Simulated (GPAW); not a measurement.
# Work function of 1T-NiSe2 monolayer at several levels, part 3 of 3

Aim: the work function of both faces of 1T-NiSe2 monolayer, and its spread over functionals and bases.

GPAW 26.7.0; GPAW, PAW setups; layer in a repeated cell with vacuum, relaxation of atoms and in-plane cell (the session's first sound run).

So far, upper work function (eV): step 3 (the slab's potential, PBE, GPAW) 4.98; step 5 (self-consistent run: xc = "RPBE") 4.88; step 6 (OptPBE vdW: xc = "optPBE-vdW", GPAW, PAW setups, GPAW) 5.23; step 7 (self-consistent run: xc = "vdW-DF2", GPAW, PAW setups, GPAW) 5.39; step 8 (self-consistent run: xc = "revPBE") 4.87.

### 9. Real-space grid: mode = "fd"

A real-space grid is a second complete basis, so it checks the plane-wave result.

Contents of run.py:

```python
import json
import numpy as np
from ase import Atoms
from gpaw import GPAW

slab = Atoms(
    ['Se', 'Ni', 'Se'],
    positions=[
        [1.76973, 1.02176, 9.00000],
        [-0.00000, -0.00000, 10.24768],
        [0.00000, 2.04351, 11.49535]],
    cell=[[3.53947, 0.0, 0.0], [-1.76973, 3.06527, 0.0], [0.0, 0.0, 20.4954]],
    pbc=[True, True, False])

slab.calc = GPAW(mode='fd', h=0.18, xc='PBE', kpts={'size': (9, 9, 1), 'gamma': True},
                 occupations={'name': 'fermi-dirac', 'width': 0.05}, nbands='160%',
                 convergence={'density': 1e-05}, maxiter=200,
                 poissonsolver={'dipolelayer': 'xy'},
                 symmetry={'tolerance': 1e-3}, txt='slab.txt')
result = {}
energy = slab.get_potential_energy()
fermi = slab.calc.get_fermi_level()
v = slab.calc.get_electrostatic_potential().mean((0, 1)) - fermi
n = slab.calc.get_pseudo_density().mean((0, 1))
L = slab.cell[2, 2]
z = np.arange(len(v)) * L / len(v)
low, high = slab.positions[:, 2].min(), slab.positions[:, 2].max()
below, above = np.interp([low - 6.8, high + 6.8], z, v)
slopes = [np.interp(x, z, np.gradient(v, z)) for x in (low - 6.8, high + 6.8)]
eps = np.array([[slab.calc.get_eigenvalues(k, s) for k in range(len(slab.calc.get_ibz_k_points()))]
                for s in range(slab.calc.get_number_of_spins())]) - fermi
top, bottom = eps[eps < 0].max(), eps[eps > 0].min()
dipole = slab.get_dipole_moment()[2]
print(f'energy {energy:.4f} eV, Fermi level {fermi:.4f} eV, dipole {dipole:.5f} e A')
print(f'potential 6.8 A off the faces, from the Fermi level: lower {below:.4f} eV, upper {above:.4f} eV')
print(f'slope of the potential there: lower {slopes[0]:.5f}, upper {slopes[1]:.5f} eV/A')
print(f'nearest levels on the mesh: {top:.4f} and {bottom:.4f} eV')
print('magnetic moment', round(slab.get_magnetic_moment(), 3))
result.update(energy=energy, fermi=fermi, dipole=dipole, below=below, above=above, slopes=slopes, edges=[top, bottom],
              z=z.tolist(), v=v.tolist(), n=n.tolist(), positions=slab.positions.tolist(),
              forces=slab.get_forces(apply_constraint=False).tolist(), moments=slab.get_magnetic_moments().tolist())
json.dump(result, open('result.json', 'w'))
```

Run with:

```console
$ OMP_NUM_THREADS=1 OPENBLAS_NUM_THREADS=1 python run.py
```

The job ended after 55 s (1 thread of Arm Neoverse V2, shared host; peak memory 0.38 GiB).

This step gave:

- dipole along the normal: -4.00e-4 e·Å
- levels nearest the Fermi level on the mesh: -0.06680, 0.1396 eV from the Fermi level
- upper work function: 4.977 eV
- lower work function: 4.970 eV

Table of electrostatic potential energy of an electron (without an applied field's), less the Fermi level, planar mean by z:

```
z (Å)  electrostatic potential energy of an electron (without an applied field's), less the Fermi level, planar mean (eV)
    0                                                                                                                4.97
    1                                                                                                                4.97
    2                                                                                                                4.97
    3                                                                                                                4.97
    4                                                                                                                4.97
    5                                                                                                                4.97
    6                                                                                                                4.96
    7                                                                                                                4.82
    8                                                                                                                2.44
    9                                                                                                               -17.7
   10                                                                                                               -7.94
   11                                                                                                               -8.28
   12                                                                                                               -5.01
   13                                                                                                                4.39
   14                                                                                                                4.94
   15                                                                                                                4.97
   16                                                                                                                4.98
   17                                                                                                                4.98
   18                                                                                                                4.98
   19                                                                                                                4.98
   20                                                                                                                4.98
```

The upper face's work function is 4.977 eV, against 4.977 eV in the first plane-wave PBE run at this geometry.

### 10. Atomic orbitals: mode = "lcao"

Atom-centred orbitals end a few angstrom from the surface, which tests how much the density's tail matters.

run.py: that of step 9 with these lines changed.

```diff
@@ -14,4 +14,4 @@
 
-slab.calc = GPAW(mode='fd', h=0.18, xc='PBE', kpts={'size': (9, 9, 1), 'gamma': True},
-                 occupations={'name': 'fermi-dirac', 'width': 0.05}, nbands='160%',
+slab.calc = GPAW(mode='lcao', basis='dzp', h=0.18, xc='PBE', kpts={'size': (9, 9, 1), 'gamma': True},
+                 occupations={'name': 'fermi-dirac', 'width': 0.05}, nbands='120%',
                  convergence={'density': 1e-05}, maxiter=200,
```

Elapsed: 25 s, on 1 thread; peak memory 0.23 GiB.

This step gave:

| Item | Value |
| --- | --- |
| levels nearest the Fermi level on the mesh | -0.09577, 0.1634 eV from the Fermi level |
| upper work function | 4.886 eV |
| lower work function | 4.879 eV |

The electrostatic potential energy of an electron (without an applied field's), less the Fermi level, planar mean by z:

```
z (Å)  electrostatic potential energy of an electron (without an applied field's), less the Fermi level, planar mean (eV)
  0.0                                                                                                                4.88
  0.5                                                                                                                4.88
  1.0                                                                                                                4.88
  1.5                                                                                                                4.88
  2.0                                                                                                                4.88
  2.5                                                                                                                4.88
  3.0                                                                                                                4.88
  3.5                                                                                                                4.88
  4.0                                                                                                                4.88
  4.5                                                                                                                4.88
  5.0                                                                                                                4.88
  5.5                                                                                                                4.88
  6.0                                                                                                                4.88
  6.5                                                                                                                4.87
  7.0                                                                                                                4.79
  7.5                                                                                                                4.39
  8.0                                                                                                                2.46
  8.5                                                                                                               -5.17
  9.0                                                                                                               -17.8
  9.5                                                                                                               -8.33
 10.0                                                                                                               -8.10
 10.5                                                                                                               -8.06
 11.0                                                                                                               -8.41
 11.5                                                                                                               -17.8
 12.0                                                                                                               -5.05
 12.5                                                                                                                2.50
 13.0                                                                                                                4.40
 13.5                                                                                                                4.80
 14.0                                                                                                                4.88
 14.5                                                                                                                4.89
 15.0                                                                                                                4.89
 15.5                                                                                                                4.89
 16.0                                                                                                                4.89
 16.5                                                                                                                4.89
 17.0                                                                                                                4.89
 17.5                                                                                                                4.89
 18.0                                                                                                                4.89
 18.5                                                                                                                4.89
 19.0                                                                                                                4.89
 19.5                                                                                                                4.89
 20.0                                                                                                                4.89
```

The upper face's work function is 4.886 eV, against 4.977 eV in the first plane-wave PBE run at this geometry.

### 11. All levels side by side

Times are for 1 thread of Arm Neoverse V2, shared host. The series side by side:

```
no.         run  upper work function (eV)  lower work function (eV)  time  memory (GiB)
  1          pw                     4.977                     4.970  25 s           0.2
  2         LDA                     5.244                     5.236  25 s          0.19
  3        RPBE                     4.876                     4.868  26 s           0.2
  4  optPBE vdW                     5.226                     5.219  34 s          0.35
  5     vdW DF2                     5.393                     5.386  30 s          0.35
  6      revPBE                     4.872                     4.864  27 s           0.2
  7          fd                     4.977                     4.970  55 s          0.38
  8        lcao                     4.886                     4.879  25 s          0.23
```

### 12. Side by side

Results and costs are gathered.

This step: comparison of work functions, dipole and cost (GPAW 26.7.0).

Ladder, by row:

```
      step  code  work function, upper (eV)  work function, lower (eV)  dipole (e Å)  wall time (s)  peak memory (GiB)  threads
        pw  GPAW                      4.977                       4.97      -2.44e-4          25.28                0.2        1
       LDA  GPAW                      5.244                      5.236      -2.42e-4          24.65               0.19        1
      RPBE  GPAW                      4.876                      4.868      -2.44e-4           26.5                0.2        1
optPBE-vdW  GPAW                      5.226                      5.219      -2.43e-4          34.03               0.35        1
   vdW-DF2  GPAW                      5.393                      5.386      -2.44e-4          30.38               0.35        1
    revPBE  GPAW                      4.872                      4.864      -2.44e-4          27.06                0.2        1
        fd  GPAW                      4.977                       4.97      -4.00e-4          54.52               0.38        1
      lcao  GPAW                      4.886                      4.879      -4.00e-4          24.71               0.23        1
```

### 13. A changed run

One more run, with changed settings.

This step: GPAW, PAW setups; slab in vacuum (GPAW 26.7.0).

run.py: that of step 10 with these lines changed.

```diff
@@ -3,3 +3,3 @@
 from ase import Atoms
-from gpaw import GPAW
+from gpaw import GPAW, PW
 
@@ -12,7 +12,7 @@
     cell=[[3.53947, 0.0, 0.0], [-1.76973, 3.06527, 0.0], [0.0, 0.0, 20.4954]],
-    pbc=[True, True, False])
+    pbc=[True, True, True])
 
-slab.calc = GPAW(mode='lcao', basis='dzp', h=0.18, xc='PBE', kpts={'size': (9, 9, 1), 'gamma': True},
-                 occupations={'name': 'fermi-dirac', 'width': 0.05}, nbands='120%',
-                 convergence={'density': 1e-05}, maxiter=200,
+slab.calc = GPAW(mode=PW(400), xc='PBE', kpts={'size': (9, 9, 1), 'gamma': True},
+                 occupations={'name': 'fermi-dirac', 'width': 0.05}, nbands='160%',
+                 convergence={'density': 1e-05}, maxiter=75,
                  poissonsolver={'dipolelayer': 'xy'},
```

The job ended after 0.69 s (1 thread; peak memory 0.13 GiB).

The input was rejected at the start.

The fault put into the input: a dipole layer in a cell that repeats along the normal (pbc_z = true).

### 14. Summary of results

```
work function, upper and lower face : 4.977 and 4.970 eV
dipole along the normal             : -2.4e-4 e Å, near the numerical noise
```

With plane waves and PBE the work function is 4.98 eV on the upper face and 4.97 eV on the lower. Over the sound runs of the table the upper face's work function spans 4.872 (revPBE) to 5.393 eV (vdW-DF2). The small printed dipole stands for a step of 4.1 meV from the lower to the upper face, and the probes find 7.5 meV; values this small are near the numerical noise of both. The runs had no spin polarisation, so a magnetic state, which thin layers of d-metal atoms can have, wasn't tested. The layer's cell and atoms come from the relaxation; spin-orbit coupling and temperature are left out.

[Logs are printed without paths, hosts, clocks, repeated set-up lines and the standing remarks that a program may print on its own settings, such as how far it seeks lower states.]

[Hosts, paths, dates, database ids (printed as entryN), source tags and the programs' standing remarks are cut or masked in the printed files.]
